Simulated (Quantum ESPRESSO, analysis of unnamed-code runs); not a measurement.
# C (Fd-3m):NVH (0), modes by finite differences (Quantum ESPRESSO)

Aim: the highest vibrational modes at NVH in C (Fd-3m), charge 0, from forces under small displacements. Model: a cell of 64 host atoms with 1 site emptied, 1 N put on a site of the host and 1 H added.

Main program and level: Quantum ESPRESSO 7.5; Quantum ESPRESSO plane-wave DFT, PBE, GBRV 1.5 PBE potentials; relaxation and finite-displacement force constants of a defect supercell.

**1. The starting structure**

The cell holds 64 atoms: 62 C, 1 N and 1 H. Its edges and angles: a = 7.142 Å, b = 7.142 Å, c = 7.142 Å, α = 90.0°, β = 90.0°, γ = 90.0°. It derives from C. Nearest the centre at fractional (0.500, 0.500, 0.500): H64 at 0.38 Å, C60 at 1.54 Å, N16 at 1.59 Å, C38 at 1.62 Å, C23 at 1.62 Å, C59 at 2.40 Å, C57 at 2.49 Å, C12 at 2.51 Å.

The host's cell was relaxed beforehand at this level; the supercell's shortest repeat is 7.1 Å, and it is sampled at the zone centre.

**2. Relaxation**

Harmonic modes want a structure without forces; the start is slightly displaced and has no symmetry.

File pw.in:

```
&CONTROL
  calculation = 'relax'
  prefix = 'pwscf'
  outdir = './tmp'
  pseudo_dir = './pseudo'
  tprnfor = .true.
  disk_io = 'low'
  nstep = 90
  forc_conv_thr = 0.00047
  etot_conv_thr = 0.0001
/
&SYSTEM
  ibrav = 0
  nat = 64
  ntyp = 3
  ecutwfc = 45
  ecutrho = 360
  nbnd = 135
  occupations = 'smearing'
  smearing = 'fd'
  degauss = 0.00073499
  nosym = .true.
/
&ELECTRONS
  conv_thr = 6d-08
  electron_maxstep = 100
  mixing_beta = 0.5
/
&IONS
  ion_dynamics = 'bfgs'
/
ATOMIC_SPECIES
C     12.0110 c_pbe_v1.2.uspp.F.UPF
N     14.0070 n_pbe_v1.2.uspp.F.UPF
H      1.0080 h_pbe_v1.4.uspp.F.UPF
CELL_PARAMETERS angstrom
   7.1418918431    0.0000000000    0.0000000000
   0.0000000000    7.1418918431    0.0000000000
   0.0000000000    0.0000000000    7.1418918431
ATOMIC_POSITIONS crystal
C      0.0000025837    0.0006274504   -0.0005757673
C     -0.0018704956    0.2490450623    0.2479172608
C      0.2501263186    0.0028148324    0.2489662266
C      0.2486968266    0.2510288073    0.0007495640
C      0.1252213998    0.1230457530    0.1249385629
C      0.1264603341    0.3721767679    0.3740388770
C      0.3710068926    0.1222916047    0.3711318337
C      0.3745062419    0.3723380026    0.1255697321
C      0.0003292218   -0.0003926080    0.4947140903
C     -0.0011314080    0.2498981342    0.7502379810
C      0.2467862806   -0.0010034175    0.7479448322
C      0.2415060611    0.2611409412    0.4915197399
C      0.1249316952    0.1268574697    0.6237742734
C      0.1247653942    0.3752320061    0.8751339598
C      0.3724270350    0.1251599161    0.8778539149
N      0.3587527852    0.3840247378    0.6262533867
C     -0.0013472699    0.5042014425    0.0016009618
C     -0.0025188471    0.7501565052    0.2512112118
C      0.2480175198    0.5071715270    0.2493014737
C      0.2514014093    0.7530213057   -0.0014190825
C      0.1254266487    0.6240269226    0.1252672998
C      0.1225065545    0.8737833022    0.3745879328
C      0.3844382962    0.6370264564    0.3611010799
C      0.3733310255    0.8763586808    0.1208153529
C     -0.0009727882    0.4997956698    0.5026400882
C      0.0014479439    0.7493127589    0.7492258860
C      0.2473725932    0.5159992209    0.7455051307
C      0.2468109249    0.7537026856    0.4987317389
C      0.1245856471    0.6226601428    0.6249758016
C      0.1240683535    0.8774491993    0.8763716712
C      0.3749492916    0.6264037899    0.8742861775
C      0.3772097640    0.8749886594    0.6262252685
C      0.4972887578    0.0007281265   -0.0035457078
C      0.4786261576    0.2468025607    0.2405494830
C      0.7503445574    0.0047146261    0.2482531452
C      0.7486895414    0.2504314066    0.0010354678
C      0.6246294972    0.1245674879    0.1264753716
C      0.6304597680    0.3641449368    0.3741684838
C      0.8750741124    0.1227852830    0.3755457359
C      0.8731980479    0.3770416160    0.1254048211
C      0.5001875690   -0.0012413273    0.4997508857
C      0.4790208288    0.2381186159    0.7538103328
C      0.7455294050    0.0017781182    0.7463327018
C      0.7579468282    0.2411210812    0.5081805119
C      0.6252750347    0.1217722104    0.6276235669
C      0.6280279942    0.3748617910    0.8744246981
C      0.8746642340    0.1229519033    0.8773073440
C      0.8738597729    0.3748924856    0.6233338524
C      0.4986850688    0.4973164145    0.0026402024
C      0.4983818618    0.7601435478    0.2501399272
C      0.7427077775    0.4965693411    0.2441167789
C      0.7500167164    0.7492118331   -0.0006299207
C      0.6221046019    0.6233053945    0.1284739903
C      0.6235902197    0.8727861039    0.3757084810
C      0.8779556711    0.6219461363    0.3745620449
C      0.8736725102    0.8713013593    0.1265435547
C      0.4997538056    0.7507502408    0.7420996619
C      0.7547758791    0.4943366125    0.7484993135
C      0.7383616889    0.7372291951    0.5140249798
C      0.6196746809    0.6280630577    0.6246451525
C      0.6240734699    0.8739331378    0.8763233523
C      0.8743659923    0.6246819254    0.8750466716
C      0.8774710014    0.8764292662    0.6258035692
H      0.4584347006    0.5211343672    0.4743244118
K_POINTS gamma
```

On the command line:

```bash
$ OMP_NUM_THREADS=1 mpirun -n 4 pw.x -in pw.in > pw.out
```

The log of the run:

```text
[shortened: banners, details of potentials and solvers, and blank lines are left out]
     gamma-point specific algorithms are used
     bravais-lattice index     =            0
     lattice parameter (alat)  =      13.4962  a.u.
     unit-cell volume          =    2458.3086 (a.u.)^3
     number of atoms/cell      =           64
     number of atomic types    =            3
     number of electrons       =       254.00
     number of Kohn-Sham states=          135
     kinetic-energy cutoff     =      45.0000  Ry
     charge density cutoff     =     360.0000  Ry
     scf convergence threshold =      6.0E-08
     mixing beta               =       0.5000
     number of iterations used =            8  plain     mixing
     energy convergence thresh.=      1.0E-04
     force convergence thresh. =      4.7E-04
     Exchange-correlation=  SLA  PW   PBX  PBC
                           (   1   4   3   4   0   0   0)
     nstep                     =           90
     crystal axes: (cart. coord. in units of alat)
               a(1) = (   1.000000   0.000000   0.000000 )
               a(2) = (   0.000000   1.000000   0.000000 )
               a(3) = (   0.000000   0.000000   1.000000 )
     PseudoPot. # 1 for C  read from file:
     c_pbe_v1.2.uspp.F.UPF
     Pseudo is Ultrasoft + core correction, Zval =  4.0
     PseudoPot. # 2 for N  read from file:
     n_pbe_v1.2.uspp.F.UPF
     Pseudo is Ultrasoft + core correction, Zval =  5.0
     PseudoPot. # 3 for H  read from file:
     h_pbe_v1.4.uspp.F.UPF
     Pseudo is Ultrasoft, Zval =  1.0
     atomic species   valence    mass     pseudopotential
     C                 4.00    12.01100     C ( 1.00)
     N                 5.00    14.00700     N ( 1.00)
     H                 1.00     1.00800     H ( 1.00)
     No symmetry found
     site n.     atom                  positions (alat units)
         1        C      tau(   1) = (   0.0000026   0.0006275  -0.0005758  )
         2        C      tau(   2) = (  -0.0018705   0.2490451   0.2479173  )
         3        C      tau(   3) = (   0.2501263   0.0028148   0.2489662  )
         4        C      tau(   4) = (   0.2486968   0.2510288   0.0007496  )
[...]
number of k points=     1  Fermi-Dirac smearing, width (Ry)=  0.0007
                       cart. coord. in units 2pi/alat
        k(    1) = (   0.0000000   0.0000000   0.0000000), wk =   2.0000000
     Dense  grid:   141621 G-vectors     FFT dimensions: (  81,  81,  81)
     Smooth grid:    50189 G-vectors     FFT dimensions: (  60,  60,  60)
     starting charge     253.9975, renormalised to     254.0000
     Self-consistent Calculation
     iteration #  1     ecut=    45.00 Ry     beta= 0.50
     total energy              =    -731.94373117 Ry
     estimated scf accuracy    <       3.88319864 Ry
     iteration #  2     ecut=    45.00 Ry     beta= 0.50
     total energy              =    -731.68194041 Ry
     estimated scf accuracy    <       1.20486696 Ry
     iteration #  3     ecut=    45.00 Ry     beta= 0.50
     total energy              =    -731.88220541 Ry
     estimated scf accuracy    <       1.73695880 Ry
[...]
[... 82 further cycles ...]
[...]
estimated scf accuracy    <       0.00000057 Ry
     iteration #  5     ecut=    45.00 Ry     beta= 0.50
     total energy              =    -732.39073026 Ry
     estimated scf accuracy    <       0.00000002 Ry
     iteration #  6     ecut=    45.00 Ry     beta= 0.50
     total energy              =    -732.39073026 Ry
     estimated scf accuracy    <          2.4E-09 Ry
     iteration #  7     ecut=    45.00 Ry     beta= 0.50
     End of self-consistent calculation
          k = 0.0000 0.0000 0.0000 (  6267 PWs)   bands (ev):
    -8.4578  -6.8893  -6.1645  -6.1391  -6.0820  -6.0786  -5.7994  -4.8295
    -4.0257  -3.9991  -3.9965  -3.9954  -3.9601  -3.9387  -3.8996  -3.8344
    -3.8221  -3.7928  -3.2770  -2.8604  -2.6273  -2.6082  -2.1671  -0.3064
    -0.2606  -0.2476  -0.2294  -0.0455   0.2481   0.2521   0.3599   0.3926
[...]
the Fermi energy is    14.6478 ev
!    total energy              =    -732.39073026 Ry
     estimated scf accuracy    <          3.9E-10 Ry
     smearing contrib. (-TS)   =      -0.00000000 Ry
     internal energy E=F+TS    =    -732.39073026 Ry
     The total energy is F=E-TS. E is the sum of the following terms:
     one-electron contribution =     237.27005998 Ry
     hartree contribution      =      68.54474672 Ry
     xc contribution           =    -234.62352875 Ry
     ewald contribution        =    -803.58200821 Ry
     convergence has been achieved in   7 iterations
     Forces acting on atoms (cartesian axes, Ry/au):
     atom    1 type  1   force =    -0.00013702    0.00024826   -0.00007439
     atom    2 type  1   force =     0.00010818    0.00000954   -0.00003875
     atom    3 type  1   force =     0.00006172    0.00019535   -0.00003398
     atom    4 type  1   force =     0.00005503    0.00029354    0.00014370
[...]
Total force =     0.002034     Total SCF correction =     0.000054
     Energy error            =      1.1E-05 Ry
     Gradient error          =      5.4E-04 Ry/Bohr
     number of scf cycles    =  11
     number of bfgs steps    =  10
     energy             old  =    -732.3907193747 Ry
     energy             new  =    -732.3907302623 Ry
     CASE: energy            _new < energy            _old
     new trust radius        =       0.0018056864 bohr
     new conv_thr            =       0.0000000006 Ry
ATOMIC_POSITIONS (crystal)
C               -0.0014406040       -0.0004175113       -0.0001057517
C               -0.0007818516        0.2495549119        0.2505818282
C                0.2488873078        0.0013598707        0.2504632027
C                0.2488616390        0.2494525943        0.0012353859
[...]
Self-consistent Calculation
     iteration #  1     ecut=    45.00 Ry     beta= 0.50
     total energy              =    -732.39073432 Ry
     estimated scf accuracy    <       0.00000145 Ry
     iteration #  2     ecut=    45.00 Ry     beta= 0.50
     total energy              =    -732.39073444 Ry
     estimated scf accuracy    <       0.00000025 Ry
     iteration #  3     ecut=    45.00 Ry     beta= 0.50
     total energy              =    -732.39073439 Ry
     estimated scf accuracy    <       0.00000072 Ry
     iteration #  4     ecut=    45.00 Ry     beta= 0.50
     total energy              =    -732.39073448 Ry
     estimated scf accuracy    <       0.00000014 Ry
     iteration #  5     ecut=    45.00 Ry     beta= 0.50
     total energy              =    -732.39073449 Ry
     estimated scf accuracy    <          3.4E-09 Ry
     iteration #  6     ecut=    45.00 Ry     beta= 0.50
     End of self-consistent calculation
          k = 0.0000 0.0000 0.0000 (  6267 PWs)   bands (ev):
    -8.4578  -6.8893  -6.1648  -6.1395  -6.0821  -6.0786  -5.7988  -4.8292
    -4.0259  -3.9997  -3.9967  -3.9956  -3.9602  -3.9390  -3.8996  -3.8340
    -3.8219  -3.7926  -3.2762  -2.8602  -2.6274  -2.6081  -2.1677  -0.3063
    -0.2608  -0.2478  -0.2293  -0.0456   0.2480   0.2522   0.3598   0.3928
[...]
the Fermi energy is    14.6477 ev
!    total energy              =    -732.39073450 Ry
     estimated scf accuracy    <          5.1E-10 Ry
     smearing contrib. (-TS)   =      -0.00000000 Ry
     internal energy E=F+TS    =    -732.39073450 Ry
     The total energy is F=E-TS. E is the sum of the following terms:
     one-electron contribution =     237.26948203 Ry
     hartree contribution      =      68.54510544 Ry
     xc contribution           =    -234.62357111 Ry
     ewald contribution        =    -803.58175086 Ry
     convergence has been achieved in   6 iterations
     Forces acting on atoms (cartesian axes, Ry/au):
     atom    1 type  1   force =    -0.00002504    0.00014462   -0.00004789
     atom    2 type  1   force =    -0.00002316   -0.00008267   -0.00013469
     atom    3 type  1   force =    -0.00007648    0.00013505   -0.00010888
     atom    4 type  1   force =    -0.00005706   -0.00001336    0.00006760
[...]
Total force =     0.001307     Total SCF correction =     0.000046
     Energy error            =      4.2E-06 Ry
     Gradient error          =      4.6E-04 Ry/Bohr
     bfgs converged in  12 scf cycles and  11 bfgs steps
     (criteria: energy <  1.0E-04 Ry, force <  4.7E-04 Ry/Bohr)
     End of BFGS Geometry Optimization
     Final energy             =    -732.3907344956 Ry
Begin final coordinates
ATOMIC_POSITIONS (crystal)
C               -0.0014406040       -0.0004175113       -0.0001057517
C               -0.0007818516        0.2495549119        0.2505818282
C                0.2488873078        0.0013598707        0.2504632027
C                0.2488616390        0.2494525943        0.0012353859
[...]
End final coordinates
   JOB DONE.
```

The job ended after 98 s (4 MPI ranks of Arm Neoverse V1, shared host; peak memory 0.52 GiB; 6.5 min of CPU time).

Step by step:

| step | energy less that of the first step (eV) |
| --- | --- |
| 0 | 0.0000 |
| 1 | -4.2356 |
| 2 | -5.1064 |
| 3 | -5.3553 |
| 4 | -5.4182 |
| 5 | -5.4408 |
| 6 | -5.4459 |
| 7 | -5.4485 |
| 8 | -5.4495 |
| 9 | -5.4499 |
| 10 | -5.4501 |
| 11 | -5.4501 |

The atoms that moved most (Å):

| atom | dx | dy | dz | length |
| --- | --- | --- | --- | --- |
| H64 | -0.091 | 0.175 | -0.149 | 0.247 |
| C34 | 0.139 | 0.063 | 0.107 | 0.186 |
| N16 | 0.018 | -0.154 | 0.077 | 0.173 |
| C27 | 0.001 | -0.157 | 0.032 | 0.160 |
| C60 | 0.146 | 0.031 | 0.057 | 0.160 |
| C23 | -0.150 | -0.021 | 0.030 | 0.154 |
| C59 | 0.076 | 0.082 | -0.101 | 0.150 |
| C12 | 0.043 | -0.083 | 0.100 | 0.137 |

First to last step the energy falls by 5.450 eV; the largest move, 0.25 Å, is that of H64.

**3. Displaced atoms**

Forces at +u and −u give one row of force constants by a central difference; the threshold is tighter, since small differences of forces are read.

5 atoms, those nearest to the centre (N16, C23, C38, C60 and H64) are moved by ±0.015 Å along x, y and z, one at a time: 30 runs. The first:

File pw.in:

```
&CONTROL
  calculation = 'scf'
  prefix = 'pwscf'
  outdir = './tmp'
  pseudo_dir = './pseudo'
  tprnfor = .true.
  disk_io = 'low'
/
&SYSTEM
  ibrav = 0
  nat = 64
  ntyp = 3
  ecutwfc = 45
  ecutrho = 360
  nbnd = 135
  occupations = 'smearing'
  smearing = 'fd'
  degauss = 0.00073499
  nosym = .true.
/
&ELECTRONS
  conv_thr = 1d-09
  electron_maxstep = 100
  mixing_beta = 0.5
  startingpot = 'file'
  startingwfc = 'file'
/
ATOMIC_SPECIES
C     12.0110 c_pbe_v1.2.uspp.F.UPF
N     14.0070 n_pbe_v1.2.uspp.F.UPF
H      1.0080 h_pbe_v1.4.uspp.F.UPF
CELL_PARAMETERS angstrom
   7.1418918431    0.0000000000    0.0000000000
   0.0000000000    7.1418918431    0.0000000000
   0.0000000000    0.0000000000    7.1418918431
ATOMIC_POSITIONS crystal
C     -0.0014406040   -0.0004175113   -0.0001057517
C     -0.0007818516    0.2495549119    0.2505818282
[... 13 atom lines left out ...]
N      0.3633539422    0.3624180357    0.6370462215
[... 6 atom lines left out ...]
C      0.3634540153    0.6341226109    0.3652651576
[... 14 atom lines left out ...]
C      0.6401590880    0.3668100937    0.3670761383
[... 18 atom lines left out ...]
C      0.4981210532    0.7440095261    0.7438925312
[... 2 atom lines left out ...]
C      0.6401549435    0.6324200420    0.6326873850
[... 3 atom lines left out ...]
H      0.4456890660    0.5456122502    0.4535007329
K_POINTS gamma
```

The log of the run:

```text
[shortened: banners, details of potentials and solvers, and blank lines are left out]
[banner, memory and clock lines left out]
     gamma-point specific algorithms are used
     bravais-lattice index     =            0
     lattice parameter (alat)  =      13.4962  a.u.
     unit-cell volume          =    2458.3086 (a.u.)^3
     number of atoms/cell      =           64
     number of atomic types    =            3
     number of electrons       =       254.00
     number of Kohn-Sham states=          135
     kinetic-energy cutoff     =      45.0000  Ry
     charge density cutoff     =     360.0000  Ry
     scf convergence threshold =      1.0E-09
     mixing beta               =       0.5000
     number of iterations used =            8  plain     mixing
     Exchange-correlation=  SLA  PW   PBX  PBC
                           (   1   4   3   4   0   0   0)
     crystal axes: (cart. coord. in units of alat)
               a(1) = (   1.000000   0.000000   0.000000 )
[...]
The initial density is read from file :
     ./tmp/pwscf.save/charge-density
     Self-consistent Calculation
     iteration #  1     ecut=    45.00 Ry     beta= 0.50
     total energy              =    -732.38631633 Ry
     estimated scf accuracy    <       0.01637519 Ry
     iteration #  2     ecut=    45.00 Ry     beta= 0.50
[...]
total energy              =    -732.39042955 Ry
     estimated scf accuracy    <          7.0E-09 Ry
     iteration # 10     ecut=    45.00 Ry     beta= 0.50
[...]
k = 0.0000 0.0000 0.0000 (  6267 PWs)   bands (ev):
    -8.4549  -6.8777  -6.1646  -6.1388  -6.0820  -6.0785  -5.7997  -4.8249
[...]
the Fermi energy is    14.6472 ev
!    total energy              =    -732.39042955 Ry
     estimated scf accuracy    <          8.5E-10 Ry
[...]
convergence has been achieved in  10 iterations
     Forces acting on atoms (cartesian axes, Ry/au):
     atom    1 type  1   force =    -0.00004381    0.00017318   -0.00007536
[...]
Total force =     0.024951     Total SCF correction =     0.000072
```

Elapsed: 10 s, on 4 MPI ranks; peak memory 0.4 GiB; 41 s of CPU time.

Force on H64 when it is itself moved (eV/Å):

| move | Fx | Fy | Fz |
| --- | --- | --- | --- |
| −x | 0.2439 | -0.1513 | 0.1629 |
| +x | -0.2210 | 0.1652 | -0.1531 |
| −y | -0.1435 | 0.2677 | -0.1533 |
| +y | 0.1731 | -0.2491 | 0.1648 |
| −z | 0.1728 | -0.1529 | 0.2601 |
| +z | -0.1432 | 0.1652 | -0.2550 |

The 30 runs took 5.1 min together.

**4. The modes**

The force constants among the moved atoms are symmetrised, corrected on the diagonal by the sum over all atoms, weighted by the masses and diagonalised.

Frequencies (cm⁻¹): 627, 676, 696, 851, 910, 920, 941, 952, 1007, 1025, 1074, 1088, 1283, 1382, 3307.

The highest, neighbours within 1.3 cm⁻¹ together:

| mode (cm⁻¹) | modes | mostly on | share |
| --- | --- | --- | --- |
| 3307 | 1 | H64 | 0.93 |
| 1382 | 1 | H64 | 0.87 |
| 1283 | 1 | H64 | 0.80 |
| 1088 | 1 | 2 C atoms | 1.00 |
| 1074 | 1 | 2 C atoms | 0.97 |
| 1025 | 1 | 2 C atoms | 0.97 |
| 1007 | 1 | 2 C atoms | 0.98 |
| 952 | 1 | C23 | 0.61 |

With one mass changed (modes that lie mostly on that atom and can be followed):

| atom | new mass (u) | mode (cm⁻¹) | with the new mass (cm⁻¹) | old over new |
| --- | --- | --- | --- | --- |
| H64 | 2.014 | 3307 | 2428 | 1.362 |
| H64 | 2.014 | 1382 | 1099 | 1.258 |

**5. Results**

```
atoms displaced      : 5
highest modes        : 3307, 1382, 1283, 1088 cm⁻¹
highest mode lies on : H64, share 0.93
```

The highest mode lies at 3307 cm⁻¹, with a share of 0.93 on H64. In the relaxed cell the nearest neighbours of H64 are C23 at 1.07 Å, N16 at 1.95 Å and C38 at 1.99 Å. A mass of 2.01 u on H64 moves the 3307 cm⁻¹ mode to 2428 cm⁻¹, a ratio of 1.362 against 1.414 for the atom alone on a fixed wall. The host's spectrum isn't part of this session; modes inside it are discrete here only because the other atoms are held. The runs told in this session's steps took 6.7 min of wall time together, on 4 MPI ranks. Limits: harmonic modes at zero temperature, one cell at the zone centre, and PBE's own bond lengths, which move frequencies by a few per cent; hydrogen in a bridge or a short hydrogen bond is strongly anharmonic, and modes on the outer displaced atoms depend on the cut.

[Logs are printed without paths, hosts, clocks, repeated set-up lines and the standing remarks that a program may print on its own settings, such as how far it seeks lower states.]

[Hosts, paths, dates, database ids (printed as entryN), source tags and the programs' standing remarks are cut or masked in the printed files.]
